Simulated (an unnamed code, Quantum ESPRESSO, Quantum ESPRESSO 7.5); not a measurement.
## W2CS2 MXene, 1 layer against a metal electrode

Aim: potential against charge for W2CS2 MXene, 1 layer facing a metal electrode, and the capacitance that follows.

Calculated with Quantum ESPRESSO 7.5; plane-wave DFT, PBE, GBRV ultrasoft pseudopotentials (geometry by the unnamed code with PAW datasets; geometry under PBE).

### 1. The starting structure

The cell holds 5 atoms: 2 S, 2 W and 1 C. Its edges and angles: a = 3.125 Å, b = 3.125 Å, c = 21.950 Å, α = 90.0°, β = 90.0°, γ = 120.0°. It derives from W2CS2. Vacuum lies along c.

Structure file:

```cif
data_structure
_symmetry_space_group_name_H-M 'P 1'
_symmetry_Int_Tables_number 1
_cell_length_a 3.1254
_cell_length_b 3.1254
_cell_length_c 21.9501
_cell_angle_alpha 90.000
_cell_angle_beta 90.000
_cell_angle_gamma 120.000
_cell_volume 185.69
loop_
_atom_site_label
_atom_site_type_symbol
_atom_site_fract_x
_atom_site_fract_y
_atom_site_fract_z
_atom_site_occupancy
S1 S 0.33333 0.66667 0.36446 1
W2 W 0.66667 0.33333 0.44382 1
C3 C 0.00000 0.00000 0.50000 1
W4 W 0.33333 0.66667 0.55618 1
S5 S 0.66667 0.33333 0.63554 1
```

### 2. Geometry from the unnamed code

A relaxation in the unnamed code fixes the structure of this slab for the runs on it.

input.yaml

```yaml
crystal:
  lattice:
    - [3.125408, 0.0, 0.0]
    - [-1.562704, 2.7066827252, 0.0]
    - [0.0, 0.0, 21.9500848989]
  atoms:
    - { symbol: S, position: [0.3333333333, 0.6666666667, 0.3644632828] }
    - { symbol: W, position: [0.6666666667, 0.3333333333, 0.4438178606] }
    - { symbol: C, position: [0.0, 0.0, 0.5] }
    - { symbol: W, position: [0.3333333333, 0.6666666667, 0.5561821394] }
    - { symbol: S, position: [0.6666666667, 0.3333333333, 0.6355367172] }
kpoints:
  mp_grid: { grid: [12, 12, 1] }
hamiltonian:
  xc: pbe
scf:
  occupations: { method: fermi_dirac, width: 0.05 }
  convergence: { dr2_threshold: 1.0e-08 }
efield:
  axis: 3
  dipole_correction: true
  ramp_position: 0.97
  ramp_width: 0.04
relax:
  f_tol: 0.01
  cell: { fix: [c, alpha, beta] }
output:
  write_potential: true
  write_density: true
  volumetric_format: npy
```

Started as:

```bash
$ dft run input.yaml --threads 4 --pin off --max-ram 8192MiB --backend cpu --events-out ev --progress --plain --runs-dir out
```

Numbers of over 12 decimals in the logs are rounded to 6 here.

The program printed:

```text
Warning: relax.cell: scf.convergence.dr2_threshold = 1e-8 eV is looser than the 5e-10 eV advised for a relaxation that steers and ends on the stress (1e-10 eV for each atom of the cell: 5). What an SCF threshold leaves in a stress goes as its square root, and in the free energy as the threshold itself, and one threshold admits the most on a small cell: [figures from the program's tests cut] Set scf.convergence.dr2_threshold to 5e-10 eV or tighter. The threshold is an SCF's pass mark: one that does not reach it within its budget of iterations ends unconverged, or closes short of it on a stop that the run arms, and scf.convergence.dr2_threshold's page says what that costs each kind of run
Engine: dft, aarch64-unknown-linux-gnu
Pseudopotentials: kind: paw
Pseudopotential: S, paw, valence charge 6, recommended cutoff 420 eV (normal), S.paw
Pseudopotential: W, paw, valence charge 14, recommended cutoff 420 eV (normal), W.paw
Pseudopotential: C, paw, valence charge 4, recommended cutoff 420 eV (normal), C.paw
Functional definition: PBE
  parameter kappa = 0.804
  parameter beta = 0.066725
  exchange = pbe_x(kappa = kappa, mu = beta*pi^2/3)
  correlation = pbe_c(beta = beta)
Crystal: 5 atoms, lattice volume = 185.686 Å³
Basis set: ecut = 420 eV, 3589 PW (Γ), exchange–correlation on 48×48×300 points (8 copies of the dense FFT grid, shifted against one another)
Bands: 27, of which v1, the nominal top of the filled ones, is band 22 counted from 1 (21 counted from 0)
Symmetry: 6 space group operations
k-points: 19 of 144 (time reversal used)
Non-local potential: S, projectors of the file, l = 0: 2, l = 1: 2, l = 2: 2
Non-local potential: W, projectors of the file, l = 0: 3, l = 1: 2, l = 2: 2, l = 3: 1
Non-local potential: C, projectors of the file, l = 0: 2, l = 1: 2, l = 2: 1
PAW form: soft (Blöchl's): semilocal exchange-correlation on the pseudo side does not see the compensation charge
PAW one-centre angular grid: S, 110 points (default); XC on 64 Gauss nodes
PAW one-centre angular grid: W, 590 points (default); XC on 64 Gauss nodes
PAW one-centre angular grid: C, 110 points (default); XC on 64 Gauss nodes
Initial density: superposition of atomic densities (neutral atoms: chi_scale 0, normalization atom), corrected by the library's trained network
Initial wavefunctions: pseudopotential atomic-orbital guess
Functional: x = pbe(κ = 0.804, μ = 0.219515), c = pbe(β = 0.066725)
SCF iter   1: F=—  HF=-22825.656762 eV  |F-HF|=—  |Δ(HF+E_count)|=         —  Δρ=4.34e-3  dr2=1.22e-1  ethr=1.77e-3  p=0.000 e·Å  D=3.43e-4 V/Å  ΔV_dip=-0.01 eV  dr2_dipole=5.63e-6  V_vac-E_F(+/−)=4.90/4.91 eV  ⟨swp⟩=8.9  Hψ=3099  notcnv=0
efield: sawtooth ramp at fractional position 0.9700 (set: `efield.ramp_position`, or a place that a band, a saddle search or an elastic batch's reference lends), width 0.0400; the density the first Hamiltonian is built on has a dipole p = 0.000 e·Å; the dipole correction subtracts the counter field D = 3.43e-4 V/Å, which shifts the + side's vacuum level by -0.01 eV against the − side's; the planar-averaged density in the ramp window peaks in size at 4.4e-5 e/Å³
preconditioner: auto → LDOS  [metal: Δε(μ)=0.094 eV  Ē_g=7.710 eV  σ=0.050 eV  W_gap=0.38  n_scr=14 (ndim 8)  ℏωp=14.4 eV  f_vac=0.576  D(μ)=3.06/eV (n_scr^D=12)  β→1.0]
SCF iter   2: F=—  HF=-22825.650069 eV  |F-HF|=—  |Δ(HF+E_count)|=   6.69e-3  Δρ=2.32e-3  dr2=2.61e-2  ethr=2.77e-4  p=0.000 e·Å  D=1.68e-5 V/Å  ΔV_dip=-0.00 eV  dr2_dipole=1.50e-6  V_vac-E_F(+/−)=4.91/4.91 eV  ⟨swp⟩=3.3  Hψ=973  notcnv=0  defer=1
SCF iter   3: F=—  HF=-22825.647342 eV  |F-HF|=—  |Δ(HF+E_count)|=   2.73e-3  Δρ=2.51e-4  dr2=3.20e-4  ethr=5.92e-5  p=0.000 e·Å  D=3.01e-5 V/Å  ΔV_dip=-0.00 eV  dr2_dipole=2.67e-7  V_vac-E_F(+/−)=4.89/4.89 eV  ⟨swp⟩=2.5  Hψ=767  notcnv=0  defer=1
SCF iter   4: F=—  HF=-22825.647415 eV  |F-HF|=—  |Δ(HF+E_count)|=   7.34e-5  Δρ=5.51e-5  dr2=4.13e-6  ethr=7.26e-7  p=-0.000 e·Å  D=-1.79e-6 V/Å  ΔV_dip=0.00 eV  dr2_dipole=5.23e-14  V_vac-E_F(+/−)=4.89/4.89 eV  ⟨swp⟩=3.3  Hψ=1123  notcnv=0  defer=1
SCF iter   5: F=—  HF=-22825.647310 eV  |F-HF|=—  |Δ(HF+E_count)|=   1.05e-4  Δρ=2.23e-5  dr2=1.00e-6  ethr=9.39e-9  p=0.000 e·Å  D=1.50e-6 V/Å  ΔV_dip=-0.00 eV  dr2_dipole=1.03e-9  V_vac-E_F(+/−)=4.89/4.89 eV  ⟨swp⟩=3.3  Hψ=1194  notcnv=0  defer=1
SCF iter   6: F=—  HF=-22825.647310 eV  |F-HF|=—  |Δ(HF+E_count)|=   8.80e-8  Δρ=3.40e-6  dr2=1.68e-8  ethr=2.27e-9  p=-0.000 e·Å  D=-2.87e-7 V/Å  ΔV_dip=0.00 eV  dr2_dipole=7.69e-12  V_vac-E_F(+/−)=4.89/4.89 eV  ⟨swp⟩=2.2  Hψ=923  notcnv=0  defer=1
SCF iter   7: F=-22825.647310 eV  HF=-22825.647310 eV  |F-HF|=7.71e-9  |Δ(HF+E_count)|=   2.94e-8  Δρ=8.41e-7  dr2=1.11e-9  ethr=2.27e-11  p=0.000 e·Å  D=4.27e-7 V/Å  ΔV_dip=-0.00 eV  dr2_dipole=1.15e-11  V_vac-E_F(+/−)=4.89/4.89 eV  ⟨swp⟩=11.7  Hψ=4249  notcnv=0
SCF 1 converged in 7 iterations: F = -22825.647310 eV  dr2 = 1.11e-9
  greatest PAW one-centre occupation: 1.000 electrons in one spin orbital (limit 2), on the W atom at site 3 (counted from 0), in its partial waves of l = 0
relax step   1: F+E_penalty+E_count = -22825.64731039 eV  Δ(F+E_penalty+E_count) = +0.000e0 eV  max|allowed force component| = 1.183e0 eV/Å  Δτ_max = 0.0000 Å  P = -1.801 GPa  Ω = 185.686 Å³  fix = [c, alpha, beta]  reactions: c -5.948 GPa  (7 SCF iters, accepted)
Crystal: 5 atoms, lattice volume = 192.465 Å³
Basis set: ecut = 420 eV, 3781 PW (Γ), exchange–correlation on 48×48×300 points (8 copies of the dense FFT grid, shifted against one another)
Initial density: handed on by an earlier stage of this run
Initial wavefunctions: those handed on with the density
iter 1 solved again at ethr=2.45e-4 eV; its pass at ethr=3.10e-3 eV (dr2=1.08e-1 eV) is discarded
SCF iter   1: F=—  HF=-22826.016056 eV  |F-HF|=—  |Δ(HF+E_count)|=         —  Δρ=7.88e-3  dr2=1.11e-1  ethr=2.45e-4  p=0.000 e·Å  D=4.21e-7 V/Å  ΔV_dip=-0.00 eV  dr2_dipole=5.39e-12  V_vac-E_F(+/−)=4.84/4.84 eV  ⟨swp⟩=1.9  Hψ=3751  notcnv=0
efield: sawtooth ramp at fractional position 0.9700 (set: `efield.ramp_position`, or a place that a band, a saddle search or an elastic batch's reference lends), width 0.0400; the density the first Hamiltonian is built on has a dipole p = 0.000 e·Å; the dipole correction subtracts the counter field D = 4.21e-7 V/Å, which shifts the + side's vacuum level by -0.00 eV against the − side's; the planar-averaged density in the ramp window peaks in size at 2.1e-6 e/Å³
[...]
SCF iter   8: F=-22825.952810 eV  HF=-22825.952810 eV  |F-HF|=1.51e-8  |Δ(HF+E_count)|=   7.39e-8  Δρ=8.54e-7  dr2=9.88e-10  ethr=2.27e-11  p=0.000 e·Å  D=4.25e-7 V/Å  ΔV_dip=-0.00 eV  dr2_dipole=2.84e-11  V_vac-E_F(+/−)=5.30/5.30 eV  ⟨swp⟩=11.2  Hψ=4175  notcnv=0
SCF 3 converged in 8 iterations: F = -22825.952810 eV  dr2 = 9.88e-10
relax step   3: F+E_penalty+E_count = -22825.95280958 eV  Δ(F+E_penalty+E_count) = +4.997e-2 eV  max|allowed force component| = 1.935e0 eV/Å  Δτ_max = 0.1958 Å  P = +4.548 GPa  Ω = 201.950 Å³  energy of the carried Pulay correction = -4.294e-3 eV  fix = [c, alpha, beta]  (8 SCF iters, rejected (line search))
[...]
relax step   4: F+E_penalty+E_count = -22826.17686899 eV  Δ(F+E_penalty+E_count) = -1.741e-1 eV  max|allowed force component| = 1.220e-1 eV/Å  Δτ_max = 0.0940 Å  P = +0.559 GPa  Ω = 201.529 Å³  energy of the carried Pulay correction = -4.188e-3 eV  fix = [c, alpha, beta]  reactions: c +0.337 GPa  (8 SCF iters, accepted)
[...]
relax step   5: F+E_penalty+E_count = -22826.18017751 eV  Δ(F+E_penalty+E_count) = -3.309e-3 eV  max|allowed force component| = 3.633e-2 eV/Å  Δτ_max = 0.0069 Å  P = +0.192 GPa  Ω = 203.075 Å³  energy of the carried Pulay correction = -4.578e-3 eV  fix = [c, alpha, beta]  reactions: c +0.177 GPa  (6 SCF iters, accepted)
[...]
relax step   6: F+E_penalty+E_count = -22826.18039263 eV  Δ(F+E_penalty+E_count) = -2.151e-4 eV  max|allowed force component| = 5.876e-3 eV/Å  Δτ_max = 0.0025 Å  P = -0.027 GPa  Ω = 203.440 Å³  energy of the carried Pulay correction = -4.670e-3 eV  fix = [c, alpha, beta]  reactions: c -0.049 GPa  (5 SCF iters, accepted)
Initial wavefunctions: pseudopotential atomic-orbital guess (no wavefunctions were taken with the density)
iter 1 solved again at ethr=1.84e-7 eV; its pass at ethr=3.10e-3 eV (dr2=8.09e-5 eV) is discarded
SCF iter   1: F=—  HF=-22826.187034 eV  |F-HF|=—  |Δ(HF+E_count)|=         —  Δρ=2.33e-4  dr2=1.73e-5  ethr=1.84e-7  p=0.000 e·Å  D=2.49e-7 V/Å  ΔV_dip=-0.00 eV  dr2_dipole=8.08e-13  V_vac-E_F(+/−)=5.08/5.08 eV  ⟨swp⟩=4.8  Hψ=4745  notcnv=0
efield: sawtooth ramp at fractional position 0.9700 (set: `efield.ramp_position`, or a place that a band, a saddle search or an elastic batch's reference lends), width 0.0400; the density the first Hamiltonian is built on has a dipole p = 0.000 e·Å; the dipole correction subtracts the counter field D = 2.49e-7 V/Å, which shifts the + side's vacuum level by -0.00 eV against the − side's; the planar-averaged density in the ramp window peaks in size at 2.5e-6 e/Å³
preconditioner: auto → LDOS  [insulator: Δε(μ)=0.135 eV  Ē_g=7.805 eV  σ=0.050 eV  W_gap=0.57  n_scr=14 (ndim 8)  ℏωp=13.8 eV  f_vac=0.606  D(μ)=2.08/eV (n_scr^D=8)  ε∞_Penn≈4.1  β→1.0]
SCF iter   2: F=—  HF=-22826.187612 eV  |F-HF|=—  |Δ(HF+E_count)|=   5.78e-4  Δρ=5.09e-5  dr2=6.10e-6  ethr=3.94e-8  p=0.000 e·Å  D=8.60e-7 V/Å  ΔV_dip=-0.00 eV  dr2_dipole=1.56e-10  V_vac-E_F(+/−)=5.08/5.08 eV  ⟨swp⟩=3.4  Hψ=1200  notcnv=0
SCF iter   3: F=—  HF=-22826.187497 eV  |F-HF|=—  |Δ(HF+E_count)|=   1.15e-4  Δρ=1.26e-5  dr2=3.37e-7  ethr=1.39e-8  p=0.000 e·Å  D=1.77e-7 V/Å  ΔV_dip=-0.00 eV  dr2_dipole=8.36e-14  V_vac-E_F(+/−)=5.08/5.08 eV  ⟨swp⟩=2.0  Hψ=778  notcnv=0
SCF iter   4: F=-22826.187500 eV  HF=-22826.187500 eV  |F-HF|=1.83e-7  |Δ(HF+E_count)|=   2.43e-6  Δρ=2.04e-6  dr2=7.89e-9  ethr=2.27e-11  p=0.000 e·Å  D=1.88e-7 V/Å  ΔV_dip=-0.00 eV  dr2_dipole=8.45e-14  V_vac-E_F(+/−)=5.08/5.08 eV  ⟨swp⟩=13.2  Hψ=5075  notcnv=0
SCF 7 converged in 4 iterations: F = -22826.187500 eV  dr2 = 7.89e-9
relax step   7: F+E_penalty+E_count = -22826.18749980 eV  Δ(F+E_penalty+E_count) = -7.107e-3 eV  max|allowed force component| = 6.514e-3 eV/Å  Δτ_max = 0.0000 Å  P = +0.004 GPa  Ω = 203.440 Å³  fix = [c, alpha, beta]  reactions: c -0.037 GPa  stress off target by 2.43e-2 GPa on what of the cell is left free  SCF on the basis re-selected at this cell (its energy is not comparable with the rows above)  (4 SCF iters)
basis re-selected at this cell: Δ(F+E_penalty+E_count) = -7.107e-3 eV, ΔP = +0.031 GPa vs the last step (what re-selecting the basis moved, of the pressure what is left beyond the Pulay correction that the steps carried, after the strain that the cell walked since its last selection, with what the two solves' SCF thresholds leave and, on support functions, any second-order correction that the steps lacked; it is no m [...]
WARN: The input density's exchange-correlation potential varies sharply where the density is thin. Do not read a vacuum level from v_tot or v_xc, or from such a field of the output density. On a cell that repeats whose density bears no net charge and no dipole along the vacuum's axis use v_es (v_loc + v_h of the components); under efield.dipole_correction with no amplitude use v_es + v_field, which holds any external [...]
SCF converged after 4 iterations
Free energy (F): -22826.187500 eV
Harris-Foulkes:  -22826.187500 eV  (|F-HF|=1.83e-7)
Internal energy: -22826.170487 eV  (E = F + TS)
E sigma→0 (E₀):  -22826.178993 eV
Entropy (-TS):   -0.017013 eV (-3.403 meV/atom)
Fermi energy:    2.141819 eV
Dipole field:    D = 0.000001 V/Å  (p = 0.000001 e·Å, saw-weighted, corrected)
Work function:   Φ+ = 5.0776 eV   Φ− = 5.0776 eV
Levels:          The Fermi level and band energies are counted from a zero that moves with the ramp; work functions are not
--- Per-component energies (eV) ---
  E_band       = -853.636272
  E_kinetic    = 1205.040607
  E_local      = -38761.139025  (includes V_loc(G=0)·N_el)
  E_nonlocal   = 83.801382
  E_hartree    = 18798.946882
  E_xc         = -776.936971
  E_vxc        = -713.071377  (∫ρ·V_xc dr)
  E_paw        = -18424.300254  (= ΣΔE_a)
  E_vpaw       = -266.169058  (= ΣTr[D̂ρ^β])
  E_aug_tail   = -0.000123  (compensation charges beyond the density's cutoff)
  E_efield     = 0.000000  (sawtooth field / dipole correction)
  E_vefield    = -0.000006  (∫n·V_field dr)
  E_ewald      = 15048.417015
  E_smearing   = -0.017013  (= −TS)
  E_closure    = 0.000000  (closes the sum)
  Σ components = -22826.187500   (vs F -22826.187500, Δ=0.00e0)
--- Forces (eV/Å), atoms counted from 1 ---
  atom   1  S      0.00000000     0.00000000     0.00651380
  atom   2  W     -0.00000000    -0.00000000     0.00552741
  atom   3  C     -0.00000000    -0.00000000    -0.00000074
  atom   4  W      0.00000000     0.00000000    -0.00552695
  atom   5  S     -0.00000000    -0.00000000    -0.00651366
  max |Σ_I F_I| component: 1.49e-7 eV/Å
--- Stress (GPa, compression-positive) ---
        0.024334       0.000000       0.000000
        0.000000       0.024334       0.000000
        0.000000       0.000000      -0.036923
  P = ⅓ Tr σ = 0.0039 GPa (0.039 kbar)
--- Band table (eV; the first three rows and the last of 19) ---
  k-point 0: bands = [... 18 lower, -0.3943, -0.3943, 1.1389, 1.4468, 1.4468, 2.8740, 2.8740, 3.2297, ... 1 higher]
  k-point 1: bands = [... 18 lower, -0.6148, -0.1798, 0.6215, 1.4978, 1.7547, 2.9023, 3.0570, 3.6352, ... 1 higher]
  k-point 2: bands = [... 18 lower, -0.5977, -0.2847, -0.0458, 1.4734, 2.0467, 3.0532, 3.6162, 3.6233, ... 1 higher]
  k-point 18: bands = [... 18 lower, -2.0389, -2.0389, 1.3821, 1.3821, 1.6594, 3.7494, 3.7494, 4.5727, ... 1 higher]
--- Relaxed structure (6 steps of the walk, 5 accepted, 1 SCFs on fresh bases) ---
  F+E_penalty+E_count = -22826.18749980 eV   max|allowed force component| = 6.514e-3 eV/Å   (the final SCF, on the basis selected at the relaxed cell)
  cell:  # Å, volume = 203.4402 Å³
    - [3.271410, 0.0, 0]
    - [-1.635705, 2.833124, 0]
    - [0, 0, 21.9500848989]
  atoms:
    - { symbol: S, position: [0.333333, 0.666667, 0.377789] }
    - { symbol: W, position: [0.666667, 0.333333, 0.451460] }
    - { symbol: C, position: [0, 0, 0.500000] }
    - { symbol: W, position: [0.333333, 0.666667, 0.548540] }
    - { symbol: S, position: [0.666667, 0.333333, 0.622211] }
```

Elapsed: 14 s, on 4 threads of Arm Neoverse V2, shared host; peak memory 0.52 GiB.

Step by step:

| step | energy less that of the first step (eV) | largest force component (eV/Å) | pressure (GPa) | volume (Å³) |
| --- | --- | --- | --- | --- |
| 1 | 0.0000 | 1.1826 | -1.80 | 185.69 |
| 2 | -0.3555 | 1.5258 | 1.10 | 192.46 |
| 3 | -0.3055 | 1.9351 | 4.55 | 201.95 |
| 4 | -0.5296 | 0.1220 | 0.56 | 201.53 |
| 5 | -0.5329 | 0.0363 | 0.19 | 203.07 |
| 6 | -0.5331 | 0.0059 | -0.03 | 203.44 |
| 7* | -0.5402 | 0.0065 | 0.00 | 203.44 |

Relaxation steps marked * repeat the geometry before them on a plane-wave basis chosen anew for their cell, so energy and pressure can jump there. Relaxation step 3 was tried and not accepted.

Forces are held to the 6 operations that the run works with; a distortion that breaks them can't arise in this run.

| cell as run | before | after | change |
| --- | --- | --- | --- |
| a (Å) | 3.125 | 3.271 | +4.7 % |
| b (Å) | 3.125 | 3.271 | +4.7 % |

The atoms that moved most (Å, along periodic axes as changes of fractional coordinates times the final cell, across vacuum about the mean position):

| atom | dx | dy | dz | length |
| --- | --- | --- | --- | --- |
| S5 | 0.000 | 0.000 | -0.293 | 0.293 |
| S1 | 0.000 | 0.000 | 0.293 | 0.293 |
| W4 | 0.000 | 0.000 | -0.168 | 0.168 |
| W2 | 0.000 | 0.000 | 0.168 | 0.168 |

The relaxed structure:

```xyz
5
Lattice="3.2714 0.0000 0.0000 -1.6357 2.8331 0.0000 0.0000 0.0000 21.9501" Properties=species:S:1:pos:R:3
S     0.0000    1.8887    8.2925
W     1.6357    0.9444    9.9096
C     0.0000    0.0000   10.9750
W     0.0000    1.8887   12.0405
S     1.6357    0.9444   13.6576
```

This step gave:

```
free energy                     : -22826.1875 eV
energy at zero smearing         : -22826.1790 eV
smearing term TS                : 0.01701 eV
Fermi energy                    : 2.142 eV
symmetry operations             : 6
work function of the upper face : 5.078 eV
work function of the lower face : 5.078 eV
dipole along the normal         : 6.48e-7 e·Å
```

(Continued in part 2 of 6.)

[Logs are printed without paths, hosts, clocks, repeated set-up lines and the standing remarks that a program may print on its own settings, such as how far it seeks lower states.]

[Hosts, paths, dates, database ids (printed as entryN), source tags and the programs' standing remarks are cut or masked in the printed files.]

[Maps of the electrostatic potential energy from the unnamed code leave out the sawtooth potential of an applied field or a dipole correction, so their vacuum need not be flat; planar profiles and work functions include it.]
